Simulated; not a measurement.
# 2H-WTe2 bilayer (2H stacking) in a perpendicular field, part 2 of 4

Aim: how the 2H-WTe2 bilayer (2H stacking) screens a field along its normal, and what the field does to its bands. A positive field points along +c.

Plane-wave DFT, PBEsol-D3(BJ), built-in PAW (the session's first sound run).

So far. Step 2 (Relaxing the slab): The lattice constant a goes from 3.550 to 3.443 Å.

### 3. Atoms held, field 0, start network

A sawtooth potential applies the field, turning back in the middle of the vacuum. With the dipole correction the typed value is the field outside the slab. The induced dipole is small, so the SCF threshold is tight.

The cell differs from the one that the last finished run ended in (c 53.567 → 28.335 Å).

Input file input.yaml:

```yaml
crystal:
  lattice:
    - [3.4433906198, 0.0, 0.0]
    - [-1.7216953099, 2.9820637519, 0.0]
    - [0.0, 0.0, 28.3354826351]
  atoms:
    - { symbol: Te, position: [0.3333333333, 0.6666666667, 0.3176229647] }
    - { symbol: W, position: [0.0, 0.0, 0.3819785492] }
    - { symbol: Te, position: [0.3333333333, 0.6666666667, 0.4464385983] }
    - { symbol: Te, position: [0.0, 0.0, 0.5535614017] }
    - { symbol: W, position: [0.3333333333, 0.6666666667, 0.6180214508] }
    - { symbol: Te, position: [0.0, 0.0, 0.6823770353] }
kpoints:
  mp_grid: { grid: [18, 18, 1] }
  band_path:
    path: [[0, 0, 0], [0.5, 0, 0], [0.33333333, 0.33333333, 0], [0, 0, 0]]
    npoints: 16
hamiltonian:
  xc: pbesol
  dispersion: d3bj
scf:
  occupations: { method: fermi_dirac, width: 0.05 }
  convergence: { dr2_threshold: 1.0e-10 }
efield:
  axis: 3
  dipole_correction: true
  ramp_position: 0.97
  ramp_width: 0.06
  amplitude: 0
output:
  dos: { projected: true, e_range: [-6, 5] }
  bader: true
  write_potential: true
  write_density: true
  volumetric_format: npy
  elf: true
```

On the command line:

```bash
$ dft run input.yaml --threads 4 --pin off --max-ram 12288MiB --backend cpu --events-out ev --progress --plain --runs-dir out
```

Numbers of over 12 decimals in the logs are rounded to 6 here.

Output:

```text
[...]
Crystal: 6 atoms, lattice volume = 290.960 Å³
Basis set: ecut = 420 eV, 5651 PW (Γ)
Bands: 56, of which v1, the nominal top of the filled ones, is band 46 counted from 1 (45 counted from 0)
Symmetry: 6 space group operations
k-points: 37 of 324 (time reversal used)
[...]
SCF iter   1: F=—  HF=-48122.362130 eV  |F-HF|=—  |Δ(HF+E_count)|=         —  Δρ=3.51e-3  dr2=5.23e-2  ethr=1.77e-3  p=0.000 e·Å  D=1.89e-13 V/Å  ΔV_dip=-0.00 eV  dr2_dipole=1.65e-10  V_vac-E_F(+/−)=4.28/4.28 eV  ⟨swp⟩=11.6  Hψ=9764  notcnv=0  defer=4
efield: sawtooth ramp at fractional position 0.9700 (set: `efield.ramp_position`, or a place that a band, a saddle search or an elastic batch's reference lends), width 0.0600; the density the first Hamiltonian is built on has a dipole p = 0.000 e·Å; the dipole correction subtracts the counter field D = 1.89e-13 V/Å, which shifts the + side's vacuum level by -0.00 eV against the − side's; the planar-averaged density in the ramp window peaks in size at 3.3e-5 e/Å³
[...]
SCF iter   2: F=—  HF=-48122.362168 eV  |F-HF|=—  |Δ(HF+E_count)|=   3.78e-5  Δρ=1.95e-3  dr2=3.61e-2  ethr=5.69e-5  p=0.000 e·Å  D=1.98e-6 V/Å  ΔV_dip=-0.00 eV  dr2_dipole=4.81e-10  V_vac-E_F(+/−)=4.34/4.34 eV  ⟨swp⟩=2.7  Hψ=3360  notcnv=0  defer=81
[...]
SCF iter  13: F=-48122.362233 eV  HF=-48122.362233 eV  |F-HF|=5.82e-11  |Δ(HF+E_count)|=  3.64e-11  Δρ=8.41e-8  dr2=4.50e-11  ethr=1.00e-12  p=-0.000 e·Å  D=-7.90e-8 V/Å  ΔV_dip=0.00 eV  dr2_dipole=7.48e-13  V_vac-E_F(+/−)=4.14/4.14 eV  ⟨swp⟩=11.2  Hψ=7158  notcnv=0
SCF 1 converged in 13 iterations: F = -48122.362233 eV  dr2 = 4.50e-11
[...]
NSCF: frozen V_eff on 49 k-points
efield: sawtooth ramp at fractional position 0.9700 (kept from the solve that this one continues, or follows in the run), width 0.0600; the density the first Hamiltonian is built on has a dipole p = -0.000 e·Å; the dipole correction subtracts the counter field D = -7.90e-8 V/Å, which shifts the + side's vacuum level by +0.00 eV against the − side's; the planar-averaged density in the ramp window peaks in size at 3.7e-6 e/Å³
WARN: The output density's exchange-correlation potential varies sharply where the density is thin. Do not read a vacuum level from v_tot or v_xc, or from such a field of the output density. On a cell that repeats whose density bears no net charge and no dipole along the vacuum's axis use v_es (v_loc + v_h of the components); under efield.dipole_correction with no amplitude use v_es + v_field, which holds any externa [...]
SCF converged after 13 iterations
Free energy (F): -48122.362233 eV
[...]
Internal energy: -48122.362220 eV  (E = F + TS)
E sigma→0 (E₀):  -48122.362226 eV
Entropy (-TS):   -0.000013 eV (-0.002 meV/atom)
Fermi energy:    4.827860 eV
Dipole field:    D = 0.000001 V/Å  (p = 0.000001 e·Å, saw-weighted, corrected)
Work function:   Φ+ = 4.1359 eV   Φ− = 4.1360 eV
Levels:          The Fermi level and band energies are counted from a zero that moves with the ramp; work functions are not
[...]
--- Band table (eV; the first three rows and the last of 37) ---
  k-point 0: bands = [... 42 lower, 3.4812, 3.5206, 3.5206, 4.4225, 7.5349, 7.5349, 7.7031, 7.7031, ... 6 higher]
  k-point 1: bands = [... 42 lower, 3.4488, 3.4706, 3.5096, 4.4019, 7.3412, 7.4975, 7.5163, 7.5953, ... 6 higher]
  k-point 2: bands = [... 42 lower, 3.2659, 3.4190, 3.4574, 4.2640, 6.9733, 7.0348, 7.0518, 7.1492, ... 6 higher]
  k-point 36: bands = [... 42 lower, 2.2615, 2.2615, 4.0622, 4.3396, 5.6290, 5.6290, 5.7537, 6.5704, ... 6 higher]
--- Bader charges: 6 sites ---
  site symbol  charge [e]  shift [e]
     0     Te     -0.2977     0.0002
     1      W      0.5898     0.0004
     2     Te     -0.2921     0.0002
     3     Te     -0.2921     0.0002
     4      W      0.5898     0.0004
     5     Te     -0.2977     0.0002
  estimated error of the sums over rays = 4.0e-4 e
```

Wall time 28 s (4 threads of Intel Xeon Platinum 8488C (Sapphire Rapids), shared host); peak memory 1.1 GiB; 1.8 min of CPU time.

In the SCF lines HF is the Harris–Foulkes energy and dr2 the Hartree energy of the density residual, in eV; the loop may stop once dr2 is under the threshold and the program's other checks hold. Hψ counts applications of the Hamiltonian.

This step gave:

| Property | Result |
| --- | --- |
| dipole along the normal | 1.42e-6 e·Å |
| gap along the path | 0.8276 eV |
| smallest direct gap along the path | 1.289 eV |
| ionisation energy, upper face | 4.541 eV |
| electron affinity, upper face | 3.714 eV |
| gap, the smaller of path and mesh | 0.8276 eV |

Running mean over a fixed 2.5 Å (it still follows the layers) of the planar mean; the ramp of the sawtooth is left out. Table of electron's electrostatic potential energy less the Fermi level by z:

```tsv
z (Å)	electron's electrostatic potential energy less the Fermi level (eV)
3.5	4.14
4.0	4.14
4.5	4.13
5.0	4.13
5.5	4.12
6.0	4.06
6.5	3.84
7.0	2.92
7.5	1.38
8.0	0.347
8.5	-1.36
9.0	-3.27
9.5	-5.67
10.0	-7.69
10.5	-9.01
11.0	-9.18
11.5	-8.20
12.0	-6.32
12.5	-4.00
13.0	-2.04
13.5	-0.747
14.0	-1.10
14.5	-0.867
15.0	-1.05
15.5	-2.59
16.0	-4.80
16.5	-6.99
17.0	-8.66
17.5	-9.24
18.0	-8.72
18.5	-7.07
19.0	-4.90
19.5	-2.60
20.0	-0.733
20.5	0.710
21.0	1.83
21.5	3.35
22.0	3.95
22.5	4.09
23.0	4.12
23.5	4.13
24.0	4.14
24.5	4.14
25.0	4.14
```

The density of states has structure finer than the step of the table below, so its rows give means over 0.25 eV, whole bins alone (the curve runs from -6 to 2.41 eV). Peaks (eV: height): -4.590: 10.1, -4.210: 9.95, -2.500: 8.95, -1.090: 20.2, 1.500: 11.0, 1.610: 10.5, 1.690: 11.7.

Density of states against energy, zero at the Fermi level of the run, which the smearing sets inside the gap; means over each step:

energy (eV), density of states (states/eV a cell) and a bar:
```
    -5.75        5.6 ##################
    -5.50        4.1 #############
    -5.25        3.4 ###########
    -5.00        2.1 #######
    -4.75        3.0 ##########
    -4.50        5.2 #################
    -4.25        4.9 ################
    -4.00        4.8 ################
    -3.75        4.1 #############
    -3.50        4.3 ##############
    -3.25        4.4 ##############
    -3.00        4.7 ###############
    -2.75        4.7 ###############
    -2.50        7.3 #######################
    -2.25        6.7 ######################
    -2.00        7.2 #######################
    -1.75        5.5 ##################
    -1.50        4.6 ###############
    -1.25        4.2 #############
    -1.00        7.4 ########################
    -0.75        3.0 ##########
    -0.50        0.6 ##
    -0.25        0.0 
     0.00        0.0 
     0.25        0.0 
     0.50        0.9 ###
     0.75        2.0 ######
     1.00        4.3 ##############
     1.25        5.7 ##################
     1.50        8.0 ##########################
     1.75        9.3 ##############################
     2.00        4.7 ###############
     2.25        6.2 ####################
```

Projected DOS per atom over height of the atomic layer and energy from the Fermi level. Layers: Te W Te Te W Te from below.

Ten even steps from '0' (0.00 states/eV) to '9' (2.71 states/eV), each cell a mean:
```
142241
271172
291192
161161
020020
000000
000000
000000
131131
262262
241142
363363
443344
232232
232232
222222
222222
322223
223322
111111
212212
223322
```
Columns: height of the atomic layer (Å) from 9 to 19.3 (not evenly spaced); rows upwards: energy from the Fermi level (eV) from -5.96 to 2.41.

Electronic bands along the path, in eV, zero at the Fermi level of the run, which the smearing sets inside the gap:

```tsv
point	band 43	band 44	band 45	band 46	band 47	band 48	band 49	band 50
Γ	-1.35	-1.31	-1.31	-0.41	2.71	2.71	2.88	2.88
halfway	-1.66	-1.60	-1.52	-1.50	0.95	1.29	1.70	1.93
M	-1.71	-1.65	-1.04	-0.75	1.45	1.47	1.48	1.81
halfway	-2.65	-2.41	-1.06	-0.77	1.23	1.33	1.57	1.95
K	-2.57	-2.57	-0.77	-0.49	0.80	0.80	0.93	1.74
halfway	-1.71	-1.63	-1.22	-1.07	0.52	1.01	1.47	1.61
Γ	-1.35	-1.31	-1.31	-0.41	2.71	2.71	2.88	2.88
```

Electrostatic potential energy in the ca plane at fractional y = 0.667, with atoms of Te and W within 0.2 Å of it. With pseudopotentials it is smooth inside the atoms' cores, unlike the true potential.

Ten even steps from '0' (-17 eV) to '9' (21 eV), each cell a mean:
```
66666666666666666665555432355555666643124555
66666666666666666666655422355666666542124566
66666666666666666654455433455445566654334544
66666666666666666420014555542001456665555310
66666666666666665227831455521784156666654000
66666666666666665159980456515998146666653000
66666666666666665149960456513997146666653000
66666666666666666312302555530231256665554200
66666666666666666542234444454223566654445432
```
Columns run along c (16.0 Å, from fractional 0.07 to 0.63 of the cell; values clipped at the 3rd and 97th percentile), rows up along a (3.4 Å). Atoms in or near the plane, at fractional coordinates: Te at (0.32, 0.33), Te at (0.45, 0.33), W at (0.62, 0.33).

Valence density in the ca plane at fractional y = 0.667, with atoms of Te and W within 0.2 Å of it. It is the smooth field of the valence electrons, not physical close to the nuclei.

Ten steps, logarithmic in the rise over the least value, from '0' (0 e/Å³) to '9' (15 e/Å³), each cell a mean:
```
00000000000000000011222233222211100122332222
00000000000000000011112233221111000123332211
00000000000000000112222222222222110122222222
00000000000000001234433222223443211111222345
00000000000000001357863221235786321001122467
00000000000000002379984211237998421001113577
00000000000000002369974211236997421001123577
00000000000000001246643222234664311011222356
00000000000000000123332222222332210112222233
```
Columns run along c (16.0 Å, from fractional 0.07 to 0.63 of the cell), rows up along a (3.4 Å). Atoms in or near the plane, at fractional coordinates: Te at (0.32, 0.33), Te at (0.45, 0.33), W at (0.62, 0.33).

ELF in the ca plane at fractional y = 0.667, with atoms of Te and W within 0.2 Å of it. It is the smooth field of the valence electrons, not physical close to the nuclei.

Ten even steps from '0' (0.00) to '9' (0.84), each cell a mean:
```
00000000000000001234443222224543211576556543
00000000000000000122332123223332102676556644
00000000000000124566665322246665421466666532
00000000000001478875556532466556752245665345
00000000000014799852135532454214783112343477
00000000000025899730114432442001684001232661
00000000000025899740024532453002684001232574
00000000000013689864346532465435772124554367
00000000000000247776666422356666631356666422
```
Columns run along c (16.0 Å, from fractional 0.07 to 0.63 of the cell), rows up along a (3.4 Å). Atoms in or near the plane, at fractional coordinates: Te at (0.32, 0.33), Te at (0.45, 0.33), W at (0.62, 0.33).

The gap is 0.83 eV, with the valence edge 4.54 eV and the conduction edge 3.71 eV under the upper vacuum level. Spin-orbit coupling, left out in this run, matters for the bands of elements this heavy.

### 4. Atoms held, field 0.05 V/Å

input.yaml, as its differences from that of step 3:

```diff
@@ -28,6 +28,4 @@
   ramp_width: 0.06
-  amplitude: 0
+  amplitude: 0.05
 output:
-  dos: { projected: true, e_range: [-6, 5] }
-  bader: true
   write_potential: true
@@ -35,2 +33 @@
   volumetric_format: npy
-  elf: true
```

Output:

```text
[...]
Crystal: 6 atoms, lattice volume = 290.960 Å³
Basis set: ecut = 420 eV, 5651 PW (Γ)
Bands: 56, of which v1, the nominal top of the filled ones, is band 46 counted from 1 (45 counted from 0)
Symmetry: 6 space group operations
k-points: 37 of 324 (time reversal used)
[...]
k-point 0: bands = [... 42 lower, 3.4778, 3.5238, 3.5238, 4.4224, 7.5342, 7.5342, 7.7030, 7.7030, ... 6 higher]
  k-point 1: bands = [... 42 lower, 3.4518, 3.4665, 3.5136, 4.4018, 7.3405, 7.4963, 7.5160, 7.5953, ... 6 higher]
  k-point 2: bands = [... 42 lower, 3.2658, 3.4133, 3.4628, 4.2639, 6.9699, 7.0319, 7.0568, 7.1498, ... 6 higher]
  k-point 36: bands = [... 42 lower, 2.2506, 2.2723, 4.0616, 4.3399, 5.6171, 5.6407, 5.7534, 6.5704, ... 6 higher]
[key lines of the parts left out:]
SCF converged after 15 iterations
Free energy (F): -48122.363125 eV
Fermi energy:    4.827664 eV
Dipole field:    D = 0.022176 V/Å  (p = 0.035658 e·Å, saw-weighted, corrected)
```

Elapsed: 18 s, on 4 threads; peak memory 1.1 GiB.

The dipole is 0.0357 e·Å, and the gap 0.827 eV.

### 5. Atoms held, field -0.05 V/Å

input.yaml, as its differences from that of step 4:

```diff
@@ -28,3 +28,3 @@
   ramp_width: 0.06
-  amplitude: 0.05
+  amplitude: -0.05
 output:
```

Output:

```text
[...]
Crystal: 6 atoms, lattice volume = 290.960 Å³
Basis set: ecut = 420 eV, 5651 PW (Γ)
Bands: 56, of which v1, the nominal top of the filled ones, is band 46 counted from 1 (45 counted from 0)
Symmetry: 6 space group operations
k-points: 37 of 324 (time reversal used)
[...]
k-point 0: bands = [... 42 lower, 3.4778, 3.5238, 3.5238, 4.4224, 7.5342, 7.5342, 7.7030, 7.7030, ... 6 higher]
  k-point 1: bands = [... 42 lower, 3.4518, 3.4665, 3.5136, 4.4018, 7.3405, 7.4963, 7.5160, 7.5953, ... 6 higher]
  k-point 2: bands = [... 42 lower, 3.2658, 3.4133, 3.4628, 4.2639, 6.9699, 7.0319, 7.0568, 7.1498, ... 6 higher]
  k-point 36: bands = [... 42 lower, 2.2506, 2.2723, 4.0616, 4.3399, 5.6171, 5.6407, 5.7534, 6.5704, ... 6 higher]
[key lines of the parts left out:]
SCF converged after 15 iterations
Free energy (F): -48122.363125 eV
Fermi energy:    4.827666 eV
Dipole field:    D = -0.022179 V/Å  (p = -0.035662 e·Å, saw-weighted, corrected)
```

Wall time 18 s (4 threads); peak memory 1.1 GiB.

The dipole is -0.0357 e·Å, and the gap 0.827 eV.

### 6. Atoms held, field 0.1 V/Å

input.yaml, as its differences from that of step 5:

```diff
@@ -26,5 +26,5 @@
   dipole_correction: true
-  ramp_position: 0.97
-  ramp_width: 0.06
-  amplitude: -0.05
+  ramp_position: 0.9675
+  ramp_width: 0.0649
+  amplitude: 0.1
 output:
```

Output:

```text
[...]
Crystal: 6 atoms, lattice volume = 290.960 Å³
Basis set: ecut = 420 eV, 5651 PW (Γ)
Bands: 56, of which v1, the nominal top of the filled ones, is band 46 counted from 1 (45 counted from 0)
Symmetry: 6 space group operations
k-points: 37 of 324 (time reversal used)
[...]
k-point 0: bands = [... 42 lower, 3.4696, 3.5315, 3.5315, 4.4223, 7.5323, 7.5323, 7.7028, 7.7028, ... 6 higher]
  k-point 1: bands = [... 42 lower, 3.4571, 3.4590, 3.5226, 4.4017, 7.3385, 7.4926, 7.5149, 7.5955, ... 6 higher]
  k-point 2: bands = [... 42 lower, 3.2656, 3.4012, 3.4745, 4.2638, 6.9608, 7.0269, 7.0673, 7.1517, ... 6 higher]
  k-point 36: bands = [... 42 lower, 2.2397, 2.2830, 4.0599, 4.3410, 5.6050, 5.6522, 5.7527, 6.5707, ... 6 higher]
[key lines of the parts left out:]
SCF converged after 16 iterations
Free energy (F): -48122.365799 eV
Fermi energy:    4.827161 eV
Dipole field:    D = 0.044360 V/Å  (p = 0.071328 e·Å, saw-weighted, corrected)
```

The job ended after 19 s (4 threads; peak memory 1.1 GiB).

The dipole is 0.0713 e·Å, and the gap 0.826 eV.

### 7. Atoms held, field 0.2 V/Å

input.yaml, as its differences from that of step 6:

```diff
@@ -28,3 +28,3 @@
   ramp_width: 0.0649
-  amplitude: 0.1
+  amplitude: 0.2
 output:
```

Output:

```text
[...]
Crystal: 6 atoms, lattice volume = 290.960 Å³
Basis set: ecut = 420 eV, 5651 PW (Γ)
Bands: 56, of which v1, the nominal top of the filled ones, is band 46 counted from 1 (45 counted from 0)
Symmetry: 6 space group operations
k-points: 37 of 324 (time reversal used)
[...]
k-point 0: bands = [... 42 lower, 3.4477, 3.5508, 3.5508, 4.4218, 7.5246, 7.5246, 7.7013, 7.7013, ... 6 higher]
  k-point 1: bands = [... 42 lower, 3.4329, 3.4779, 3.5450, 4.4011, 7.3305, 7.4766, 7.5105, 7.5948, ... 6 higher]
  k-point 2: bands = [... 42 lower, 3.2819, 3.3713, 3.5019, 4.2632, 6.9315, 7.0153, 7.0928, 7.1586, ... 6 higher]
  k-point 36: bands = [... 42 lower, 2.2174, 2.3041, 4.0530, 4.3451, 5.5801, 5.6745, 5.7493, 6.5714, ... 6 higher]
[key lines of the parts left out:]
SCF converged after 16 iterations
Free energy (F): -48122.376499 eV
Fermi energy:    4.824907 eV
Dipole field:    D = 0.088732 V/Å  (p = 0.142677 e·Å, saw-weighted, corrected)
```

Elapsed: 19 s, on 4 threads; peak memory 1.1 GiB.

The dipole is 0.143 e·Å, and the gap 0.822 eV.

### 8. Atoms held, field 0.3 V/Å

input.yaml, as its differences from that of step 7:

```diff
@@ -26,6 +26,8 @@
   dipole_correction: true
-  ramp_position: 0.9675
-  ramp_width: 0.0649
-  amplitude: 0.2
+  ramp_position: 0.965
+  ramp_width: 0.07
+  amplitude: 0.3
 output:
+  dos: { projected: true, e_range: [-6, 5] }
+  bader: true
   write_potential: true
@@ -33 +35,2 @@
   volumetric_format: npy
+  elf: true
```

Output:

```text
[...]
Crystal: 6 atoms, lattice volume = 290.960 Å³
Basis set: ecut = 420 eV, 5651 PW (Γ)
Bands: 56, of which v1, the nominal top of the filled ones, is band 46 counted from 1 (45 counted from 0)
Symmetry: 6 space group operations
k-points: 37 of 324 (time reversal used)
[...]
k-point 36: bands = [... 42 lower, 2.1946, 2.3243, 4.0417, 4.3512, 5.5540, 5.6956, 5.7436, 6.5722, ... 6 higher]
--- Bader charges: 6 sites ---
  site symbol  charge [e]  shift [e]
     0     Te     -0.3154     0.0002
     1      W      0.5896     0.0004
     2     Te     -0.2851     0.0002
     3     Te     -0.2991     0.0002
     4      W      0.5898     0.0004
     5     Te     -0.2798     0.0002
  estimated error of the sums over rays = 3.9e-4 e
[key lines of the parts left out:]
SCF converged after 16 iterations
Free energy (F): -48122.394336 eV
Fermi energy:    4.820902 eV
Dipole field:    D = 0.133125 V/Å  (p = 0.214059 e·Å, saw-weighted, corrected)
```

It took 29 s on 4 threads; peak memory 1.1 GiB.

The dipole is 0.214 e·Å, and the gap 0.816 eV.

(Part 2 of 4 ends here.)

[Logs are printed without paths, hosts, clocks, repeated set-up lines and the standing remarks that a program may print on its own settings, such as how far it seeks lower states.]

[Hosts, paths, dates, database ids (printed as entryN), source tags and the programs' standing remarks are cut or masked in the printed files.]

[Maps of the electrostatic potential energy from the program leave out the sawtooth potential of an applied field or a dipole correction, so their vacuum need not be flat; planar profiles and work functions include it.]

[The density of states shown here was stored with 400 of the rows of the run's finer table, so its peaks can read low, often by over a quarter, or be missed, and its means over a window can be off by a tenth or more.]
